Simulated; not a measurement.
# Pd(100) / 4.5 Å / 7 layers Rh(100) / 4.5 Å / Pd(100): current against voltage

Aim: the current through Pd(100) / 4.5 Å / 7 layers Rh(100) / 4.5 Å / Pd(100) against voltage, with the density solved under bias.

Calculated with an electronic-structure code; plane-wave DFT, PBE, PAW files; density and current solved under bias between two reservoirs (Landauer), atoms on ideal sites; PAW set soft_1.

**1. Starting point**

The cell holds 33 atoms: 26 Pd and 7 Rh. Its edges and angles: a = 2.751 Å, b = 2.751 Å, c = 80.584 Å, α = 90.0°, β = 90.0°, γ = 90.0°. It derives from Pd and Rh. Regions: left lead, 13 atoms (13 Pd); right lead, 13 atoms (13 Pd); film, 7 atoms (7 Rh). Vacuum lies along c.

**2. With a voltage probe of 100 meV**

The density is solved on a 7×7 mesh with one point along the slab's normal, since vacuum closes the cell; the transmission takes a finer 14×14 mesh, because tunnelling weighs small parts of the zone. The current is taken at 300 K, and the energy step of 0.036 eV resolves that Fermi function; the density is filled with the wider smearing of 0.1 eV, which the coarser mesh needs. The outer part of each lead acts as a reservoir. The middle film gets a voltage probe: a level width of 0.1 eV and a Fermi level of its own, at which no net current enters it.

input.yaml

```yaml
crystal:
  lattice:
    - [2.7505039575, 0.0, 0.0]
    - [0.0, 2.7505039575, 0.0]
    - [0.0, 0.0, 80.5839629381]
  atoms:
    - { symbol: Pd, position: [0.0, 0.0, 0.086865919] }
    - { symbol: Pd, position: [0.5, 0.5, 0.1110009942] }
    - { symbol: Pd, position: [0.0, 0.0, 0.1351360693] }
    - { symbol: Pd, position: [0.5, 0.5, 0.1592711444] }
    - { symbol: Pd, position: [0.0, 0.0, 0.1834062196] }
    - { symbol: Pd, position: [0.5, 0.5, 0.2075412947] }
    - { symbol: Pd, position: [0.0, 0.0, 0.2316763698] }
    - { symbol: Pd, position: [0.5, 0.5, 0.255811445] }
    - { symbol: Pd, position: [0.0, 0.0, 0.2799465201] }
    - { symbol: Pd, position: [0.5, 0.5, 0.3040815952] }
    - { symbol: Pd, position: [0.0, 0.0, 0.3282166704] }
    - { symbol: Pd, position: [0.5, 0.5, 0.3523517455] }
    - { symbol: Pd, position: [0.0, 0.0, 0.3764868206] }
    - { symbol: Rh, position: [0.5, 0.5, 0.4323291971] }
    - { symbol: Rh, position: [0.0, 0.0, 0.4548861314] }
    - { symbol: Rh, position: [0.5, 0.5, 0.4774430657] }
    - { symbol: Rh, position: [0.0, 0.0, 0.5] }
    - { symbol: Rh, position: [0.5, 0.5, 0.5225569343] }
    - { symbol: Rh, position: [0.0, 0.0, 0.5451138686] }
    - { symbol: Rh, position: [0.5, 0.5, 0.5676708029] }
    - { symbol: Pd, position: [0.0, 0.0, 0.6235131794] }
    - { symbol: Pd, position: [0.5, 0.5, 0.6476482545] }
    - { symbol: Pd, position: [0.0, 0.0, 0.6717833296] }
    - { symbol: Pd, position: [0.5, 0.5, 0.6959184048] }
    - { symbol: Pd, position: [0.0, 0.0, 0.7200534799] }
    - { symbol: Pd, position: [0.5, 0.5, 0.744188555] }
    - { symbol: Pd, position: [0.0, 0.0, 0.7683236302] }
    - { symbol: Pd, position: [0.5, 0.5, 0.7924587053] }
    - { symbol: Pd, position: [0.0, 0.0, 0.8165937804] }
    - { symbol: Pd, position: [0.5, 0.5, 0.8407288556] }
    - { symbol: Pd, position: [0.0, 0.0, 0.8648639307] }
    - { symbol: Pd, position: [0.5, 0.5, 0.8889990058] }
    - { symbol: Pd, position: [0.0, 0.0, 0.913134081] }
kpoints:
  mp_grid: { grid: [7, 7, 1] }
hamiltonian:
  xc: pbe
  pseudopotentials: { kind: paw, paw: { folder: soft_1 } }
scf:
  occupations: { method: fermi_dirac, width: 0.1 }
  max_iter: 80
output:
  current_voltage:
    leads: [[5, 7], [25, 27]]
    bias: [0.5]
    kmesh: [14, 14]
    de: 0.036
    electrode_ends: [12, 20]
    voltage_probe: { sites: [13, 19], broadening: 0.1 }
  write_potential: true
  write_density: true
  volumetric_format: npy
```

Run with:

```
$ dft run input.yaml --threads 4 --pin off --max-ram 15360MiB --backend cpu --events-out ev --progress --plain --runs-dir out
```

Numbers of over 12 decimals in the logs are rounded to 6 here.

Output:

```text
Engine: dft, aarch64-unknown-linux-gnu
Pseudopotentials: kind: paw
Pseudopotential: Pd, paw, valence charge 18, recommended cutoff 420 eV (normal), soft_1/Pd.paw
Pseudopotential: Rh, paw, valence charge 17, recommended cutoff 420 eV (normal), soft_1/Rh.paw
Functional definition: PBE
  parameter kappa = 0.804
  parameter beta = 0.066725
  exchange = pbe_x(kappa = kappa, mu = beta*pi^2/3)
  correlation = pbe_c(beta = beta)
Crystal: 33 atoms, lattice volume = 609.640 Å³
Basis set: ecut = 420 eV, 12169 PW (Γ)
Bands: 353, of which v1, the nominal top of the filled ones, is band 294 counted from 1 (293 counted from 0)
Symmetry: 16 space group operations
Space group: P4/mmm (ITA 123), of the structure as read, at distance tolerance 8.5e-5 Å
k-points: 10 of 49
Non-local potential: Pd, projectors of the file, l = 0: 2, l = 1: 2, l = 2: 2, l = 3: 1
Non-local potential: Rh, projectors of the file, l = 0: 3, l = 1: 2, l = 2: 2, l = 3: 1
PAW form: soft (Blöchl's): semilocal exchange-correlation on the pseudo side does not see the compensation charge
PAW one-centre angular grid: Pd, 590 points (default); XC on 64 Gauss nodes
PAW one-centre angular grid: Rh, 590 points (default); XC on 64 Gauss nodes
Initial wavefunctions: pseudopotential atomic-orbital guess
Functional: x = pbe(κ = 0.804, μ = 0.219515), c = pbe(β = 0.066725)
SCF iter   1: F=—  HF=-226173.690701 eV  |F-HF|=—  |Δ(HF+E_count)|=         —  Δρ=1.97e-1  dr2=1.88e4  ethr=3.10e-3  ⟨swp⟩=5.9  Hψ=13878  notcnv=0  defer=129
preconditioner: auto → LDOS  [metal: Δε(μ)=0.010 eV  Ē_g=7.362 eV  σ=0.100 eV  W_gap=0.03  n_scr=216 (ndim 8)  ℏωp=27.0 eV  f_vac=0.191  D(μ)=47.31/eV (n_scr^D=600)  β→1.0]
SCF iter   2: F=—  HF=-226359.953693 eV  |F-HF|=—  |Δ(HF+E_count)|=    1.86e2  Δρ=3.71e-1  dr2=1.25e5  ethr=3.10e-3  ⟨swp⟩=4.0  Hψ=9432  notcnv=0  defer=243  recentre
SCF iter   3: F=—  HF=-226120.123417 eV  |F-HF|=—  |Δ(HF+E_count)|=    2.40e2  Δρ=9.84e-2  dr2=6.84e3  ethr=3.10e-3  ⟨swp⟩=3.1  Hψ=9145  notcnv=0  defer=270
SCF iter   4: F=—  HF=-226115.966826 eV  |F-HF|=—  |Δ(HF+E_count)|=    4.16e0  Δρ=7.67e-2  dr2=4.59e3  ethr=3.10e-3  ⟨swp⟩=2.2  Hψ=5597  notcnv=0  defer=296
SCF iter   5: F=—  HF=-226112.471316 eV  |F-HF|=—  |Δ(HF+E_count)|=    3.50e0  Δρ=2.13e-2  dr2=3.55e2  ethr=3.10e-3  ⟨swp⟩=2.1  Hψ=5503  notcnv=0  defer=292
SCF iter   6: F=—  HF=-226112.106833 eV  |F-HF|=—  |Δ(HF+E_count)|=   3.64e-1  Δρ=1.26e-2  dr2=4.82e1  ethr=3.10e-3  ⟨swp⟩=2.0  Hψ=3702  notcnv=0  defer=293
SCF iter   7: F=—  HF=-226112.035431 eV  |F-HF|=—  |Δ(HF+E_count)|=   7.14e-2  Δρ=3.84e-3  dr2=4.47e0  ethr=3.10e-3  ⟨swp⟩=1.3  Hψ=3986  notcnv=0  defer=294
SCF iter   8: F=—  HF=-226112.015214 eV  |F-HF|=—  |Δ(HF+E_count)|=   2.02e-2  Δρ=1.93e-3  dr2=2.40e-1  ethr=7.61e-4  ⟨swp⟩=1.2  Hψ=3233  notcnv=0  defer=299
SCF iter   9: F=—  HF=-226112.010872 eV  |F-HF|=—  |Δ(HF+E_count)|=   4.34e-3  Δρ=9.56e-4  dr2=9.37e-2  ethr=4.09e-5  ⟨swp⟩=2.0  Hψ=4708  notcnv=0  defer=299
SCF iter  10: F=—  HF=-226112.010543 eV  |F-HF|=—  |Δ(HF+E_count)|=   3.29e-4  Δρ=5.81e-4  dr2=2.72e-1  ethr=1.60e-5  ⟨swp⟩=1.6  Hψ=4044  notcnv=0  defer=299  recentre
SCF iter  11: F=—  HF=-226112.010241 eV  |F-HF|=—  |Δ(HF+E_count)|=   3.02e-4  Δρ=2.28e-4  dr2=3.21e-3  ethr=1.60e-5  ⟨swp⟩=1.1  Hψ=3409  notcnv=0  defer=299
SCF iter  12: F=—  HF=-226112.010213 eV  |F-HF|=—  |Δ(HF+E_count)|=   2.77e-5  Δρ=9.47e-5  dr2=3.03e-4  ethr=5.47e-7  ⟨swp⟩=1.7  Hψ=3939  notcnv=0  defer=299
SCF iter  13: F=—  HF=-226112.010237 eV  |F-HF|=—  |Δ(HF+E_count)|=   2.33e-5  Δρ=2.75e-5  dr2=4.37e-5  ethr=5.17e-8  ⟨swp⟩=2.0  Hψ=4220  notcnv=0  defer=299
SCF iter  14: F=—  HF=-226112.010052 eV  |F-HF|=—  |Δ(HF+E_count)|=   1.84e-4  Δρ=1.06e-5  dr2=4.54e-6  ethr=7.44e-9  ⟨swp⟩=1.8  Hψ=3882  notcnv=0  defer=300
SCF iter  15: F=—  HF=-226112.010052 eV  |F-HF|=—  |Δ(HF+E_count)|=   3.67e-8  Δρ=6.91e-6  dr2=1.15e-6  ethr=7.73e-10  ⟨swp⟩=1.9  Hψ=4602  notcnv=0  defer=300
SCF iter  16: F=—  HF=-226112.010052 eV  |F-HF|=—  |Δ(HF+E_count)|=   6.29e-9  Δρ=3.59e-6  dr2=3.24e-7  ethr=1.97e-10  ⟨swp⟩=1.7  Hψ=3261  notcnv=0  defer=300
SCF iter  17: F=-226112.010052 eV  HF=-226112.010052 eV  |F-HF|=4.11e-8  |Δ(HF+E_count)|=   5.94e-9  Δρ=1.55e-6  dr2=4.34e-8  ethr=1.70e-11  ⟨swp⟩=12.7  Hψ=12532  notcnv=0
SCF 1 converged in 17 iterations: F = -226112.010052 eV  dr2 = 4.34e-8
  greatest PAW one-centre occupation: 1.000 electrons in one spin orbital (limit 2), on the Rh atom at site 18 (counted from 0), in its partial waves of l = 0
bias +0 V, iteration  1: dr2 4.99e-1 eV, mean Fermi level 14.8337 eV
bias +0 V, iteration  2: dr2 2.57e-2 eV, mean Fermi level 14.8323 eV
bias +0 V, iteration  3: dr2 7.10e-3 eV, mean Fermi level 14.8338 eV
bias +0 V, iteration  4: dr2 9.69e-4 eV, mean Fermi level 14.8333 eV
bias +0 V, iteration  5: dr2 2.68e-4 eV, mean Fermi level 14.8336 eV
bias +0 V, iteration  6: dr2 1.62e-5 eV, mean Fermi level 14.8337 eV
bias +0 V, iteration  7: dr2 5.24e-6 eV, mean Fermi level 14.8336 eV
bias +0 V, iteration  8: dr2 7.73e-7 eV, mean Fermi level 14.8336 eV
bias +0 V, iteration  9: dr2 1.55e-7 eV, mean Fermi level 14.8336 eV
bias +0 V, iteration 10: dr2 3.08e-8 eV, mean Fermi level 14.8336 eV
transmission: 245 of 2448 steps passed
transmission: 490 of 2448 steps passed
[...]
transmission: 2448 of 2448 steps passed
bias +0.5 V, iteration  1: dr2 3.97e3 eV, mean Fermi level 14.8932 eV
bias +0.5 V, iteration  2: dr2 9.17e2 eV, mean Fermi level 14.8320 eV
bias +0.5 V, iteration  3: dr2 6.62e0 eV, mean Fermi level 14.8429 eV
bias +0.5 V, iteration  4: dr2 1.71e0 eV, mean Fermi level 14.8329 eV
bias +0.5 V, iteration  5: dr2 1.37e-1 eV, mean Fermi level 14.8335 eV
bias +0.5 V, iteration  6: dr2 3.02e-3 eV, mean Fermi level 14.8331 eV
bias +0.5 V, iteration  7: dr2 1.24e-3 eV, mean Fermi level 14.8330 eV
bias +0.5 V, iteration  8: dr2 1.89e-3 eV, mean Fermi level 14.8333 eV
bias +0.5 V, iteration  9: dr2 1.05e-4 eV, mean Fermi level 14.8331 eV
bias +0.5 V, iteration 10: dr2 2.01e-4 eV, mean Fermi level 14.8331 eV
bias +0.5 V, iteration 11: dr2 2.83e-6 eV, mean Fermi level 14.8331 eV
bias +0.5 V, iteration 12: dr2 2.93e-6 eV, mean Fermi level 14.8331 eV
bias +0.5 V, iteration 13: dr2 2.55e-6 eV, mean Fermi level 14.8331 eV
bias +0.5 V, iteration 14: dr2 1.73e-6 eV, mean Fermi level 14.8331 eV
bias +0.5 V, iteration 15: dr2 6.33e-8 eV, mean Fermi level 14.8331 eV
transmission: 245 of 2448 steps passed
transmission: 490 of 2448 steps passed
[...]
transmission: 2448 of 2448 steps passed
bias +0.5 V, iteration  1: dr2 1.34e-1 eV, mean Fermi level 14.8343 eV
bias +0.5 V, iteration  2: dr2 5.16e-2 eV, mean Fermi level 14.8342 eV
bias +0.5 V, iteration  3: dr2 6.27e-3 eV, mean Fermi level 14.8342 eV
bias +0.5 V, iteration  4: dr2 6.59e-5 eV, mean Fermi level 14.8343 eV
bias +0.5 V, iteration  5: dr2 2.11e-5 eV, mean Fermi level 14.8343 eV
bias +0.5 V, iteration  6: dr2 2.53e-7 eV, mean Fermi level 14.8343 eV
bias +0.5 V, iteration  7: dr2 8.40e-8 eV, mean Fermi level 14.8343 eV
transmission: 245 of 2448 steps passed
transmission: 490 of 2448 steps passed
[...]
transmission: 2448 of 2448 steps passed
bias +0.5 V, iteration  1: dr2 3.96e-2 eV, mean Fermi level 14.8336 eV
bias +0.5 V, iteration  2: dr2 1.52e-2 eV, mean Fermi level 14.8337 eV
bias +0.5 V, iteration  3: dr2 9.11e-4 eV, mean Fermi level 14.8336 eV
bias +0.5 V, iteration  4: dr2 1.38e-5 eV, mean Fermi level 14.8336 eV
bias +0.5 V, iteration  5: dr2 7.42e-6 eV, mean Fermi level 14.8336 eV
bias +0.5 V, iteration  6: dr2 3.27e-7 eV, mean Fermi level 14.8336 eV
bias +0.5 V, iteration  7: dr2 1.50e-7 eV, mean Fermi level 14.8336 eV
bias +0.5 V, iteration  8: dr2 2.00e-8 eV, mean Fermi level 14.8336 eV
transmission: 245 of 2448 steps passed
transmission: 490 of 2448 steps passed
[...]
transmission: 2448 of 2448 steps passed
WARN: The output density's exchange-correlation potential varies sharply where the density is thin. Do not read a vacuum level from v_tot or v_xc, or from such a field of the output density. On a cell that repeats whose density bears no net charge and no dipole along the vacuum's axis use v_es (v_loc + v_h of the components); under efield.dipole_correction with no amplitude use v_es + v_field, which holds any externa [...]
SCF converged after 17 iterations
Free energy (F): -226112.010052 eV
Harris-Foulkes:  -226112.010052 eV  (|F-HF|=4.11e-8)
Internal energy: -226110.023409 eV  (E = F + TS)
E sigma→0 (E₀):  -226111.016731 eV
Entropy (-TS):   -1.986643 eV (-60.201 meV/atom)
Fermi energy:    14.830542 eV
--- Per-component energies (eV) ---
  E_band       = -7326.649292
  E_kinetic    = 15426.467655
  E_local      = -958636.147415  (includes V_loc(G=0)·N_el)
  E_nonlocal   = 11732.194581
  E_hartree    = 471795.746680
  E_xc         = -5009.357185
  E_vxc        = -6320.624700  (∫ρ·V_xc dr)
  E_paw        = -124309.053157  (= ΣΔE_a)
  E_vpaw       = -13120.085085  (= ΣTr[D̂ρ^β])
  E_aug_tail   = 0.006844  (compensation charges beyond the density's cutoff)
  E_ewald      = 362890.118587
  E_smearing   = -1.986643  (= −TS)
  E_closure    = -0.000000  (closes the sum)
  Σ components = -226112.010052   (vs F -226112.010052, Δ=0.00e0)
--- Band table (eV; the first three rows and the last of 10) ---
  k-point 0: bands = [... 290 lower, 14.4991, 14.4991, 14.5882, 14.6052, 14.6052, 14.6940, 14.6940, 14.7441, ... 55 higher]
  k-point 1: bands = [... 290 lower, 14.2691, 14.2987, 14.4275, 14.4275, 14.5029, 14.5029, 14.5282, 14.5940, ... 55 higher]
  k-point 2: bands = [... 290 lower, 14.4239, 14.4408, 14.5644, 14.5644, 14.6159, 14.6159, 14.6221, 14.6952, ... 55 higher]
  k-point 9: bands = [... 290 lower, 15.2127, 15.2546, 15.2597, 15.2986, 15.4844, 15.7632, 15.9402, 17.2711, ... 55 higher]
--- Current–voltage curve ---
  leads      : [5, 7] from 7.00 to 30.34 and [25, 27] from 50.25 to 73.58 Å, reservoirs outside 21.85 and 58.73
  electrodes : end at 30.34 and 50.25 Å
  density    : 391 bands, filled at a thermal energy of 1.000e-1 eV; current at 300 K
  bias (V)   current (A)   every other point   every other energy   edges, levels   drop (V)   electrons moved   misfit (meV)   iterations
        +0      0.0000e0            0.0000e0             0.0000e0        0.0000e0     +0.000            0.00e0           40.4   10
      +0.5     3.7891e-6           3.4503e-6            3.8008e-6       2.8384e-8     +0.488           4.74e-3           41.2   30
  At 0 V the conductance is 7.1116e-6 S, 9.4003e13 S/m².
```

The job ended after 45 min (4 threads of Arm Neoverse N1, shared host; peak memory 6.6 GiB).

This step gave:

* free energy: -226112.0101 eV
* energy at zero smearing: -226111.0167 eV
* Fermi energy: 14.83 eV
* conductance at 0 V: 9.40e13 S/m²
* conductance at 0 V per cell: 0.09179 G₀
* current at 0.5 V: 3.79e-6 A
* voltage drop at 0.5 V: 0.4884 V
* cell area: 7.565 Å²
* I/V at the lowest positive bias, per cell: 0.09781 G₀

Cell area 7.565 Å². Table of current through one cell, I by bias:

```
bias (V)  current through one cell, I (μA)
   0.000                                 0
   0.500                              3.79
```

Curves for up to five of the biases; the window between the two Fermi levels is ±V/2. The transmission per spin, zone mean by energy, zero at the mean Fermi level; read off at these points:

```
energy (eV)     0 V   0.5 V
     -0.540       -  0.0211
     -0.504       -  0.0210
     -0.468       -  0.0227
     -0.432       -  0.0182
     -0.396       -  0.0216
     -0.360       -  0.0230
     -0.324       -  0.0221
     -0.288  0.0222  0.0196
     -0.252  0.0222  0.0226
     -0.216  0.0240  0.0226
     -0.180  0.0199  0.0205
     -0.144  0.0205  0.0197
     -0.108  0.0197  0.0175
     -0.072  0.0203  0.0199
     -0.036  0.0225  0.0211
      0.000  0.0224  0.0225
      0.036  0.0248  0.0235
      0.072  0.0236  0.0241
      0.108  0.0249  0.0260
      0.144  0.0262  0.0245
      0.180  0.0276  0.0278
      0.216  0.0292  0.0304
      0.252  0.0306  0.0316
      0.288  0.0311  0.0313
      0.324       -  0.0314
      0.360       -  0.0304
      0.396       -  0.0291
      0.432       -  0.0281
      0.468       -  0.0278
      0.504       -  0.0288
      0.540       -  0.0306
```

The open channels of the leads at 0 V, zone mean by energy, zero at the Fermi level:

```
energy (eV)  channels left  channels right
     -0.288           2.24            2.24
     -0.252           2.27            2.27
     -0.216           2.51            2.51
     -0.180           2.41            2.41
     -0.144           2.37            2.37
     -0.108           2.24            2.24
     -0.072           2.10            2.10
     -0.036           1.82            1.82
      0.000           1.47            1.47
      0.036           1.19            1.19
      0.072           1.07            1.07
      0.108           1.01            1.01
      0.144           1.05            1.05
      0.180           1.05            1.05
      0.216          0.781           0.781
      0.252          0.801           0.801
      0.288          0.658           0.658
```

Hartree potential energy less that at 0 V, planar mean, 0.5 V against z:

```
z (Å)  Hartree potential energy less that at 0 V, planar mean, 0.5 V (eV)
    0                                                               0.002
    5                                                               0.225
   10                                                               0.249
   15                                                               0.248
   20                                                               0.243
   25                                                               0.245
   30                                                               0.241
   35                                                            -0.00143
   40                                                            -0.00200
   45                                                            -0.00689
   50                                                              -0.243
   55                                                              -0.243
   60                                                              -0.247
   65                                                              -0.245
   70                                                              -0.250
   75                                                              -0.241
   80                                                             -0.0246
```

The biased cycles converged, and the potential of a lead differs from one period to the next by at most 41 meV, within some hundredths of an eV as wanted.

By hand: at 0.5 V the transmission averages 0.0231 per spin between −V/2 and V/2, so I ≈ G0 T V = 7.748×10⁻⁵ S × 0.0231 × 0.5 V = 8.9e-7 A, against 3.8e-6 A from the program's sum. The listed transmission is the coherent part alone; the rest of the current passes by way of the voltage probe.

(Part 1 of 2 ends here.)

[Logs are printed without paths, hosts, clocks, repeated set-up lines and the standing remarks that a program may print on its own settings, such as how far it seeks lower states.]

[Hosts, paths, dates, database ids (printed as entryN), source tags and the programs' standing remarks are cut or masked in the printed files.]
